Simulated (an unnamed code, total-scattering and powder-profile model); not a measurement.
# Reading a pair distribution function

The sample is crystalline CaTi2Ga2. Simulated PDF in the usual small-box form: Gaussian pair peaks weighted by bi bj/⟨b⟩² (atomic numbers for X-rays), the baseline −4πρ₀r, resolution damping and a Fourier cut at Qmax. Settings: X-ray weights (bi = Z), Uiso Ga 0.0099, Ti 0.0115, Ca 0.0096 Å², Qmax 30 Å⁻¹, Qdamp 0.04 Å⁻¹, Qbroad 0 Å⁻¹, δ₂ 1 Å², r up to 15.0 Å.

r in Å, G in Å⁻²: 0.90 -0.5, 1.00 -0.6, 1.10 -0.7, 1.20 -0.7, 1.30 -0.8, 1.40 -0.9, 1.50 -0.9, 1.60 -1.0, 1.70 -1.0, 1.80 -1.1, 1.90 -1.2, 2.00 -1.2, 2.10 -1.3, 2.20 -1.3, 2.30 -1.3, 2.40 -0.8, 2.50 0.4, 2.60 2.2, 2.70 2.9, 2.80 2.1, 2.90 0.9, 3.00 0.5, 3.10 1.0, 3.20 1.2, 3.30 0.2, 3.40 -0.9, 3.50 -1.0, 3.60 -0.6, 3.70 -0.6, 3.80 -1.1, 3.90 -1.2, 4.00 -0.5, 4.10 0.3, 4.20 0.1, 4.30 -0.9, 4.40 -1.2, 4.50 -0.7, 4.60 0.2, 4.70 1.7, 4.80 3.5, 4.90 3.9, 5.00 2.0, 5.10 -0.6, 5.20 -2.2, 5.30 -2.3, 5.40 -1.6, 5.50 -1.0, 5.60 -1.0, 5.70 -1.2, 5.80 -1.2, 5.90 -1.4, 6.00 -1.9, 6.10 -1.3, 6.20 0.6, 6.30 2.9, 6.40 3.7, 6.50 3.4, 6.60 3.5, 6.70 3.2, 6.80 1.3, 6.90 -1.1, 7.00 -2.7, 7.10 -3.2, 7.20 -2.5, 7.30 -1.0, 7.40 0.5, 7.50 1.2, 7.60 0.8, 7.70 -0.7, 7.80 -2.1, 7.90 -2.3, 8.00 -1.8, 8.10 -1.4, 8.20 -1.5, 8.30 -1.4, 8.40 -0.9, 8.50 0.0, 8.60 1.3, 8.70 2.6, 8.80 3.7, 8.90 4.5, 9.00 3.9, 9.10 2.5, 9.20 1.2, 9.30 0.6, 9.40 0.5, 9.50 0.4, 9.60 -0.7, 9.70 -2.6, 9.80 -4.0, 9.90 -4.3, 10.00 -4.0, 10.10 -3.4, 10.20 -2.3, 10.30 -0.7, 10.40 1.2, 10.50 2.6, 10.60 3.2, 10.70 2.7, 10.80 1.3, 10.90 0.3, 11.00 0.6, 11.10 1.7, 11.20 1.9, 11.30 0.7, 11.40 -0.8, 11.50 -1.5, 11.60 -1.7, 11.70 -1.6, 11.80 -1.3

Q: Which pairs make the first peaks, at what distances and how many?

| maximum (Å) | G (Å⁻²) | heaviest pairs near it |
| --- | --- | --- |
| 2.69 | 2.9 | Ga–Ti 2.694 Å, 4 per Ga on average; Ga–Ga 2.586 Å, 1 per Ga on average |
| 3.17 | 1.2 | Ga–Ca 3.193 Å, 4 per Ga on average |
| 3.65 | -0.5 | Ti–Ca 3.661 Å, 4 per Ti on average |
| 4.13 | 0.4 | Ga–Ga 4.129 Å, 4 per Ga on average; Ti–Ti 4.129 Å, 4 per Ti on average; Ca–Ca 4.129 Å, 4 per Ca on average |

Weights bi bj/⟨b⟩² an atom pair: Ga–Ga 1.51, Ga–Ti 1.07, Ga–Ca 0.98, Ti–Ti 0.76, Ti–Ca 0.69, Ca–Ca 0.63.

Further pairs under 3.3 Å, not among the heaviest above: Ti–Ti 2.920 Å, 4 per Ti.

Some elements scatter nearly alike (Ti and Ca), so their split among the neighbours comes from the model, not from G(r).

Below the shortest distance G follows −4πρ₀r with ρ₀ = 0.0485 Å⁻³, a slope of -0.609 Å⁻³. The cut at Qmax adds ripples of period 2π/Qmax = 0.21 Å.

The structure:

Space group C2/m (no. 12), a = 5.8449 Å, b = 5.8336 Å, c = 6.7162 Å, β = 115.78°.

```csv
site,atom,x,y,z
4i,Ga,0.6069,0,0.2138
4h,Ti,0,0.7501,1/2
2a,Ca,0,0,0
```

The structure is made up (other elements in a known structure type) and was relaxed with DFT (PBE) in that symmetry; it need not be stable.

The run (unnamed code, cell relaxation, PBE, CaTi2Ga2, 5 atoms, k-mesh 7×7×5, cutoff 420 eV) took 42 s on 4 threads of Arm Neoverse V1, shared host.

[Logs are printed without paths, hosts, clocks, repeated set-up lines and the standing remarks that a program may print on its own settings, such as how far it seeks lower states.]

[A formula made up here can match a known compound.]
